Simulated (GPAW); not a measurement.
Computed results, one entry a study.

The basis that the transmission of a C chain with an Au atom bridging one bond needs. The cell holds 13 atoms: 12 C and 1 Au. Cell: a = 9.000 Å, b = 9.000 Å, c = 15.560 Å, α = 90.0°, β = 90.0°, γ = 90.0°. Regions: left lead, 6 atoms (6 C); channel, 1 atom (1 Au); right lead, 6 atoms (6 C). Vacuum lies along a and b. The structure is stacked along c, and the current runs across the ab planes. The calculation used GPAW LCAO, PAW setups; Landauer transmission from Green's functions with principal layers (ASE), zero bias (and 1 further level or step) in GPAW 26.7.0, with DZP basis, PBE, grid spacing 0.2 Å, smearing width 0.1 eV, energies (-2, 2, 0.05) eV, broadening 0.0001 eV, 1×1×5 SCF mesh, 22 k-points along the leads, period 5.12 Å, temperature 200 K, bias (0.1, 0.2, 0.5, 1, 1.5, 2) V in one of its runs. The conductance is 1.45 G₀. The transmission at the Fermi level, mean of the spins is 1.45. The thermopower is 3.25 μV/K. It took 6 runs, 4.3 min in all on 1 thread of Intel Xeon Platinum 8175M at 2.50GHz (Skylake/Cascade Lake), shared host (the runs of this entry). In the dzp basis the junction conducts 1.45 G₀ at 200 K, with T = 1.45 a spin at the Fermi level; no smaller basis tried comes within 10 % of that conductance. At the Fermi level two eigenchannels carry the current (0.87 and 0.58). The geometry was built from estimated bond lengths and not relaxed, so the numbers describe this model structure. The run had no spin polarisation, so a magnetic state, which chains and small molecules with open shells often have, wasn't tested. Spin-orbit coupling is left out, which matters for the heavy atoms here. The currents use the zero-bias T(E) throughout, which holds only while the bias is small against the distance to the nearest feature.

[Hosts, paths, dates, database ids (printed as entryN), source tags and the programs' standing remarks are cut or masked in the printed files.]
